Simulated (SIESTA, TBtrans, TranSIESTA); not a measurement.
# Transport through Si chain with one bond drawn out by 0.5 Å

Aim: the current through Si chain with one bond drawn out by 0.5 Å as the bias grows, with the potential solved under bias. The current runs along the third cell vector; the first and last atoms are layers of the leads.

Program: SIESTA 5.4.2, TranSIESTA 5.4.2 and TBtrans 5.4.2. Level of theory: PBE, numerical atomic orbitals (DZP), PseudoDojo norm-conserving files converted to PSML; Green functions with half-infinite leads, in the first sound run; inputs show where later runs differ. Results are calculated unless marked as measured.

## (1) Set-up

The cell holds 12 atoms: 12 Si. Cell: a = 9.000 Å, b = 9.000 Å, c = 26.900 Å, α = 90.0°, β = 90.0°, γ = 90.0°. Regions: left electrode layer, 4 atoms (4 Si); scattering region, 4 atoms (4 Si); right electrode layer, 4 atoms (4 Si). Vacuum lies along a and b. The structure's axis is c.

As a file:

```xyz
12
Lattice="9.0000 0.0000 0.0000 0.0000 9.0000 0.0000 0.0000 0.0000 26.9000" Properties=species:S:1:pos:R:3
Si    4.5000    4.5000    1.1000
Si    4.5000    4.5000    3.3000
Si    4.5000    4.5000    5.5000
Si    4.5000    4.5000    7.7000
Si    4.5000    4.5000    9.9000
Si    4.5000    4.5000   12.1000
Si    4.5000    4.5000   14.8000
Si    4.5000    4.5000   17.0000
Si    4.5000    4.5000   19.2000
Si    4.5000    4.5000   21.4000
Si    4.5000    4.5000   23.6000
Si    4.5000    4.5000   25.8000
```

## (2) The electrode

First the electrode alone: a periodic run of one principal layer, saved for the self-energies. Its Fermi level is the reference for all that follows.

Contents of ELEC.fdf:

```
SystemLabel ELEC
NumberOfAtoms 4
NumberOfSpecies 1
%block ChemicalSpeciesLabel
  1 14 Si
%endblock ChemicalSpeciesLabel
LatticeConstant 1.0 Ang
%block LatticeVectors
  9.000000 0.000000 0.000000
  0.000000 9.000000 0.000000
  0.000000 0.000000 8.800000
%endblock LatticeVectors
AtomicCoordinatesFormat Ang
%block AtomicCoordinatesAndAtomicSpecies
  4.500000 4.500000 1.100000 1
  4.500000 4.500000 3.300000 1
  4.500000 4.500000 5.500000 1
  4.500000 4.500000 7.700000 1
%endblock AtomicCoordinatesAndAtomicSpecies
XC.Functional GGA
XC.Authors PBE
PAO.BasisSize DZP
PAO.EnergyShift 0.01 Ry
PAO.SplitNorm 0.15
Mesh.Cutoff 250 Ry
ElectronicTemperature 300 K
Spin non-polarized
MaxSCFIterations 200
SCF.MustConverge true
SCF.DM.Tolerance 0.0001
SCF.H.Tolerance 0.001 eV
SCF.Mixer.Method Pulay
SCF.Mixer.Weight 0.1
SCF.Mixer.History 10
WriteMullikenPop 1
%block kgrid.MonkhorstPack
  1 0 0 0.0
  0 1 0 0.0
  0 0 36 0.0
%endblock kgrid.MonkhorstPack
Diag.ParallelOverK true
TS.HS.Save true
TS.DE.Save true
```

Launch:

```
OMP_NUM_THREADS=1 mpirun -n 2 siesta ELEC.fdf > main.lead.out
```

Log:

```text
[set-up: chosen lines alone; mixer, timer, moment and ruler lines and repeats of a warning are left out throughout]
                           *  WELCOME TO SIESTA  *
reinit: Reading from file ELEC.fdf
reinit: System Label: ELEC
%block PAO.Basis                 # Define Basis set
# WARNING: This information might be incomplete!
Si                    2                    # Species label, number of l-shells
 n=3   0   2                         # n, l, Nzeta
   5.392      3.847
   1.000      1.000
 n=3   1   2 P   1                   # n, l, Nzeta, Polarization, NzetaPol
   6.844      4.952
   1.000      1.000
%endblock PAO.Basis
siesta: System type = chain
initatomlists: Number of atoms, orbitals, and projectors:      4    52    72
redata: Spin configuration                          = none
redata: Mesh Cutoff                                 =   250.0000 Ry
redata: Max. number of SCF Iter                     =      200
Total number of electrons:    16.000000
siesta: k-grid: Number of k-points = 19
Attempting to read DM from file... Failed...
InitMesh: MESH = 90 x 90 x 90 = 729000
InitMesh: Mesh cutoff (required, used) =   250.000   276.377 Ry
[...]
iscf     Eharris(eV)        E_KS(eV)     FreeEng(eV)     dDmax    Ef(eV) dHmax(eV)
   scf:    1     -451.739896     -450.921682     -450.929296  1.255320 -4.636666  0.117447
   scf:    2     -450.924389     -450.923040     -450.930643  0.001372 -4.645235  0.105364
   scf:    3     -450.932824     -450.928207     -450.935683  0.011509 -4.715511  0.013162
   scf:    4     -450.928318     -450.928268     -450.935715  0.001018 -4.717618  0.004528
   scf:    5     -450.928287     -450.928278     -450.935709  0.000513 -4.719943  0.011409
   scf:    6     -450.928258     -450.928269     -450.935715  0.000455 -4.714534  0.000029
   scf:    7     -450.928270     -450.928269     -450.935715  0.000008 -4.714585  0.000147
SCF Convergence by DM+H criterion
max |DM_out - DM_in|         :     0.0000075386
max |H_out - H_in|      (eV) :     0.0001472603
SCF cycle converged after 7 iterations
[...]
siesta: E_KS(eV) =             -450.9283
[...]
Max    0.000032    constrained
[...]
siesta: Final energy (eV):
siesta:  Band Struct. =    -139.297261
siesta:       Kinetic =     156.474668
siesta:       Hartree =     328.029628
siesta:         Edftu =       0.000000
siesta:       Eso     =       0.000000
siesta:    Ext. field =       0.000000
siesta:         Exch. =    -141.552421
siesta:         Corr. =     -17.856133
siesta:     Bulk bias =       0.000000
siesta:   Exch.-corr. =    -159.408554
siesta:  Ion-electron =    -787.997000
siesta:       Ion-ion =      11.972988
siesta:       Ekinion =       0.000000
siesta: D3 dispersion =       0.000000
siesta:         Total =    -450.928269
siesta:         Fermi =      -4.714585
[...]
WARNING: BASIS_ENTHALPY and BASIS_HARRIS_ENTHALPY files are deprecated. They will be removed in future releases.
[...]
Mulliken Atomic Populations:
Atom #   charge [q] valence [e]  Species
     1    -0.000000    4.000000  Si
     2     0.000000    4.000000  Si
     3    -0.000000    4.000000  Si
     4     0.000000    4.000000  Si
--------------------
 Total     0.000000
[...]
Job completed
Job completed
```

It took 4.6 s on 2 MPI ranks of Arm Neoverse V1, shared host; peak memory 0.42 GiB.

This step gave:

| Item | Value |
| --- | --- |
| free energy | -450.9357 eV |
| Fermi energy | -4.715 eV |
| orbitals | 52 |
| largest coupling past the next principal layer | 0 eV |

SIESTA lists orbital radii in bohr. The longest on the lead's atoms, 6.84 bohr, is 3.62 Å, so two such orbitals overlap up to 7.24 Å; the nearest atoms of layers two apart are 11.00 Å apart. The projectors of the pseudopotentials let the Hamiltonian reach a little farther than the overlap.

The open system couples each principal layer to its neighbours alone. The stored Hamiltonian has no element past the next layer.

## (3) The junction at zero bias

This step: PBE, numerical atomic orbitals (DZP), PseudoDojo norm-conserving files converted to PSML; open system by non-equilibrium Green functions (TranSIESTA 5.4.2).

Now the junction itself. A periodic cycle gives a start, then the density is found from Green functions with open boundaries, summed on a complex contour that starts below the deepest valence shell.

Contents of DEV.fdf:

```
SystemLabel DEV
NumberOfAtoms 12
NumberOfSpecies 1
%block ChemicalSpeciesLabel
  1 14 Si
%endblock ChemicalSpeciesLabel
LatticeConstant 1.0 Ang
%block LatticeVectors
  9.000000 0.000000 0.000000
  0.000000 9.000000 0.000000
  0.000000 0.000000 26.900000
%endblock LatticeVectors
AtomicCoordinatesFormat Ang
%block AtomicCoordinatesAndAtomicSpecies
  4.500000 4.500000 1.100000 1
  4.500000 4.500000 3.300000 1
  4.500000 4.500000 5.500000 1
  4.500000 4.500000 7.700000 1
  4.500000 4.500000 9.900000 1
  4.500000 4.500000 12.100000 1
  4.500000 4.500000 14.800000 1
  4.500000 4.500000 17.000000 1
  4.500000 4.500000 19.200000 1
  4.500000 4.500000 21.400000 1
  4.500000 4.500000 23.600000 1
  4.500000 4.500000 25.800000 1
%endblock AtomicCoordinatesAndAtomicSpecies
XC.Functional GGA
XC.Authors PBE
PAO.BasisSize DZP
PAO.EnergyShift 0.01 Ry
PAO.SplitNorm 0.15
Mesh.Cutoff 250 Ry
ElectronicTemperature 300 K
Spin non-polarized
MaxSCFIterations 200
SCF.MustConverge true
SCF.DM.Tolerance 0.002
SCF.H.Tolerance 0.03 eV
TS.SCF.DM.Tolerance 0.0001
TS.SCF.H.Tolerance 2.205e-04 Ry
SCF.Mixer.Method Pulay
SCF.Mixer.Weight 0.1
SCF.Mixer.History 10
WriteMullikenPop 1
%block kgrid.MonkhorstPack
  1 0 0 0.0
  0 1 0 0.0
  0 0 6 0.0
%endblock kgrid.MonkhorstPack
%block TS.Elecs
  Left
  Right
%endblock TS.Elecs
%block TS.Elec.Left
  HS ELEC.TSHS
  DM-init bulk
  chemical-potential Left
  semi-inf-direction -A3
  electrode-position 1
  bulk true
  Eta 0.0001 eV
  Out-of-core true
  tbt.Out-of-core false
%endblock TS.Elec.Left
%block TS.Elec.Right
  HS ELEC.TSHS
  DM-init bulk
  chemical-potential Right
  semi-inf-direction +A3
  electrode-position end -1
  bulk true
  Eta 0.0001 eV
  Out-of-core true
  tbt.Out-of-core false
%endblock TS.Elec.Right
%block TS.ChemPots
  Left
  Right
%endblock TS.ChemPots
%block TS.ChemPot.Left
  mu V/2
  contour.eq
    begin
      C-Left
      T-Left
    end
%endblock TS.ChemPot.Left
%block TS.Contour.C-Left
  part circle
  from -30.0 eV + V/2 to -10 kT + V/2
  points 25
  method g-legendre
%endblock TS.Contour.C-Left
%block TS.Contour.T-Left
  part tail
  from prev to inf
  points 10
  method g-fermi
%endblock TS.Contour.T-Left
%block TS.ChemPot.Right
  mu -V/2
  contour.eq
    begin
      C-Right
      T-Right
    end
%endblock TS.ChemPot.Right
%block TS.Contour.C-Right
  part circle
  from -30.0 eV - V/2 to -10 kT - V/2
  points 25
  method g-legendre
%endblock TS.Contour.C-Right
%block TS.Contour.T-Right
  part tail
  from prev to inf
  points 10
  method g-fermi
%endblock TS.Contour.T-Right
TS.Elecs.Neglect.Principal true
TS.Contours.Eq.Pole 2.5 eV
%block TS.Contours.nEq
  neq
%endblock TS.Contours.nEq
%block TS.Contour.nEq.neq
  part line
  from -|V|/2 - 5 kT to |V|/2 + 5 kT
  delta 0.02 eV
  method mid-rule
%endblock TS.Contour.nEq.neq
SaveElectrostaticPotential true
DM.UseSaveDM true
SolutionMethod transiesta
TS.Voltage 0 eV
TS.SCF.dQ.Converge false
TS.Contours.nEq.Eta 0.005 eV
```

Launch:

```
OMP_NUM_THREADS=1 mpirun -n 2 siesta DEV.fdf > main.scf0.out
```

Log:

```text
[set-up: chosen lines alone; mixer, timer, moment and ruler lines and repeats of a warning are left out throughout]
                           *  WELCOME TO SIESTA  *
reinit: Reading from file DEV.fdf
reinit: System Label: DEV
# WARNING: This information might be incomplete!
siesta: System type = chain
initatomlists: Number of atoms, orbitals, and projectors:     12   156   216
redata: Spin configuration                          = none
redata: Mesh Cutoff                                 =   250.0000 Ry
redata: Max. number of SCF Iter                     =      200
Total number of electrons:    48.000000
siesta: k-grid: Number of k-points = 4
ts: Voltage                                         =    0.0000 Volts
ts: Electronic temperature                          =  300.000000 K
ts: Solution method                                 =    BTD
ts:           >> Electrodes <<
ts: >> Left
ts:   Semi-infinite direction for electrode         = negative wrt. E3
ts:   Chemical shift                                =    0.000000 eV
ts:   Electronic temperature                        =  300.000000 K
ts:   Bulk H, S in electrode region                 =    T
ts: >> Right
ts:   Semi-infinite direction for electrode         = positive wrt. E3
ts:   Chemical shift                                =    0.000000 eV
ts:   Electronic temperature                        =  300.000000 K
ts:   Bulk H, S in electrode region                 =    T
ts:            >> Residual contour <<
ts:    Number of poles                              =   16
ts:          >> Equilibrium contour <<
 Left principal cell is perfect!
 Right principal cell is perfect!
Attempting to read DM, EDM from TSDE file... Failed...
Attempting to read DM from file... Failed...
transiesta: Initialization run using siesta
InitMesh: MESH = 90 x 90 x 256 = 2073600
InitMesh: Mesh cutoff (required, used) =   250.000   250.310 Ry
[...]
iscf     Eharris(eV)        E_KS(eV)     FreeEng(eV)     dDmax    Ef(eV) dHmax(eV)
   scf:    1    -1353.500235    -1351.544122    -1351.565129  1.265862 -4.557453  3.973386
   scf:    2    -1350.047290    -1351.748739    -1351.770490  0.093574 -4.703689  3.766704
   scf:    3    -1352.472998    -1352.383764    -1352.404058  0.027642 -4.647565  0.456448
   scf:    4    -1352.508316    -1352.466975    -1352.487275  0.015739 -4.675458  0.402214
   scf:    5    -1352.485690    -1352.479404    -1352.499870  0.006885 -4.696213  0.179405
   scf:    6    -1352.489377    -1352.484747    -1352.504992  0.004862 -4.715740  0.161435
   scf:    7    -1352.490325    -1352.487980    -1352.507976  0.006778 -4.747891  0.040017
   scf:    8    -1352.487922    -1352.488232    -1352.508106  0.002692 -4.751851  0.083213
   scf:    9    -1352.488937    -1352.488705    -1352.508560  0.002428 -4.764149  0.006377
   scf:   10    -1352.488756    -1352.488733    -1352.508567  0.000355 -4.764534  0.004712
SCF Convergence by DM+H criterion
max |DM_out - DM_in|         :     0.0003548099
max |H_out - H_in|      (eV) :     0.0047121367
SCF cycle converged after 10 iterations
[...]
*  WELCOME TO TRANSIESTA  *
[...]
transiesta: Initializing bulk DM in electrodes.
[...]
transiesta: Charge distribution, target =     48.00000
Total charge                  [Q]  :     48.00084
Device                        [D]  :     14.67291
Left                          [E1] :    14.63676
Left                 / device [C1] :     1.34559
Right                         [E2] :    14.63676
Right                / device [C2] :     1.34559
Other                         [O]  :      1.36324
Excess charge                [dQ]  :  8.41066E-04
ts-q:         D        E1        C1        E2        C2         dQ
ts-q:    14.755    14.637     1.392    14.637     1.392  0.177E+00
[...]
iscf     Eharris(eV)        E_KS(eV)     FreeEng(eV)     dDmax    Ef(eV) dHmax(eV)
ts-scf:    1    -1790.366366    -1788.544969    -1788.544969  0.062745 -4.764534  0.882630
ts-q:    14.401    14.637     1.333    14.637     1.333 -0.297E+00
ts-scf:    2    -1780.080343    -1784.611520    -1784.611520  0.073693 -4.764534  1.668952
ts-q:    14.658    14.637     1.361    14.637     1.361  0.172E-01
ts-scf:    3    -1789.372129    -1787.056542    -1787.056542  0.036982 -4.764534  0.115607
ts-q:    14.646    14.637     1.358    14.637     1.358 -0.468E-03
ts-scf:    4    -1786.785006    -1786.921658    -1786.921658  0.004396 -4.764534  0.055169
ts-q:    14.654    14.637     1.351    14.637     1.351 -0.784E-02
ts-scf:    5    -1786.625276    -1786.773874    -1786.773874  0.009920 -4.764534  0.053401
ts-q:    14.672    14.637     1.350    14.637     1.350  0.971E-02
ts-scf:    6    -1787.092483    -1786.933238    -1786.933238  0.004715 -4.764534  0.075120
ts-q:    14.607    14.637     1.334    14.637     1.334 -0.879E-01
ts-scf:    7    -1785.120916    -1786.043814    -1786.043814  0.019032 -4.764534  0.422807
ts-q:    14.628    14.637     1.340    14.637     1.340 -0.555E-01
ts-scf:    8    -1786.656241    -1786.348387    -1786.348387  0.007198 -4.764534  0.253590
ts-q:    14.696    14.637     1.357    14.637     1.357  0.473E-01
ts-scf:    9    -1788.189895    -1787.277957    -1787.277957  0.020285 -4.764534  0.267544
ts-q:    14.651    14.637     1.344    14.637     1.344 -0.235E-01
ts-scf:   10    -1785.953867    -1786.622845    -1786.622845  0.014806 -4.764534  0.089498
ts-q:    14.659    14.637     1.348    14.637     1.348 -0.827E-02
ts-scf:   11    -1786.936898    -1786.779533    -1786.779533  0.004116 -4.764534  0.015796
ts-q:    14.659    14.637     1.348    14.637     1.348 -0.839E-02
ts-scf:   12    -1786.773815    -1786.776678    -1786.776678  0.000127 -4.764534  0.015861
ts-q:    14.661    14.637     1.348    14.637     1.348 -0.522E-02
ts-scf:   13    -1786.829685    -1786.803088    -1786.803088  0.000475 -4.764534  0.000968
ts-q:    14.661    14.637     1.348    14.637     1.348 -0.541E-02
ts-scf:   14    -1786.799200    -1786.801150    -1786.801150  0.000046 -4.764534  0.000020
SCF Convergence by DM+H criterion
max |DM_out - DM_in|         :     0.0000461397
max |H_out - H_in|      (eV) :     0.0000196548
     Q(TS) - Q(dev)          :    -0.0054076212
SCF cycle converged after 14 iterations
[...]
siesta: E_KS(eV) =            -1352.5840
[...]
Max    0.839253    constrained
[...]
Max    0.839253    constrained
[...]
transiesta: Charge distribution, target =     48.00000
Total charge                  [Q]  :     47.99459
Device                        [D]  :     14.66124
Left                          [E1] :    14.63676
Left                 / device [C1] :     1.34830
Right                         [E2] :    14.63676
Right                / device [C2] :     1.34830
Other                         [O]  :      1.36324
Excess charge                [dQ]  : -5.40762E-03
[...]
siesta: Final energy (eV):
siesta:  Band Struct. =    -417.031413
siesta:       Kinetic =     466.614876
siesta:       Hartree =     966.957063
siesta:         Edftu =       0.000000
siesta:       Eso     =       0.000000
siesta:    Ext. field =       0.000000
siesta:         Exch. =    -423.417331
siesta:         Corr. =     -53.253840
siesta:     Bulk bias =       0.000000
siesta:   Exch.-corr. =    -476.671171
siesta:  Ion-electron =   -2328.116540
siesta:       Ion-ion =      18.631743
siesta:       Ekinion =       0.000000
siesta: D3 dispersion =       0.000000
siesta:         Total =   -1352.584030
ts:         E-dN  =       0.000000
ts:     Band Stru =    -152.067237
ts:       Kinetic =     162.353377
ts:      Ion-elec =   -2458.072162
ts:         Total =   -1786.801150
siesta:         Fermi =      -4.764534
siesta: Atomic forces (eV/Ang):
siesta:      1    0.000000    0.000000    0.001675
siesta:      2   -0.000000    0.000000    0.008058
siesta:      3   -0.000000    0.000000    0.013020
siesta:      4   -0.000000    0.000000   -0.079370
siesta:      5    0.000000   -0.000000    0.013500
siesta:      6    0.000000   -0.000000    0.839253
siesta:      7   -0.000000    0.000000   -0.839253
siesta:      8   -0.000000   -0.000000   -0.013500
siesta:      9    0.000000    0.000000    0.079369
siesta:     10    0.000000    0.000000   -0.013020
siesta:     11    0.000000   -0.000000   -0.008058
siesta:     12   -0.000000    0.000000   -0.001675
siesta: ----------------------------------------
siesta:    Tot    0.000000    0.000000   -0.000000
[...]
WARNING: BASIS_ENTHALPY and BASIS_HARRIS_ENTHALPY files are deprecated. They will be removed in future releases.
[...]
Mulliken Atomic Populations:
Atom #   charge [q] valence [e]  Species
     1    -0.000000    4.000000  Si
     2    -0.000001    4.000001  Si
     3     0.000159    3.999841  Si
     4     0.007313    3.992687  Si
     5    -0.001162    4.001162  Si
     6    -0.003605    4.003605  Si
     7    -0.003606    4.003606  Si
     8    -0.001162    4.001162  Si
     9     0.007313    3.992687  Si
    10     0.000159    3.999841  Si
    11    -0.000001    4.000001  Si
    12     0.000000    4.000000  Si
--------------------
 Total     0.005408
[...]
dhscf: Vacuum level (max, mean) =   -0.038111   -0.059380 eV
[...]
Job completed
Job completed
```

The job ended after 29 s (2 MPI ranks; peak memory 0.64 GiB).

This step gave:

* orbitals: 156
* excess charge of the open region: -0.00541 e

The open region is not held to a fixed charge; it ends 0.0054 electron under neutrality, which is small.

(Part 1 of 5 ends here.)

[Logs are printed without paths, hosts, clocks, repeated set-up lines and the standing remarks that a program may print on its own settings, such as how far it seeks lower states.]

[Hosts, paths, dates, database ids (printed as entryN), source tags and the programs' standing remarks are cut or masked in the printed files.]

[The hand estimate by Mott's formula is printed only where it lies within 25 % of the full integral.]
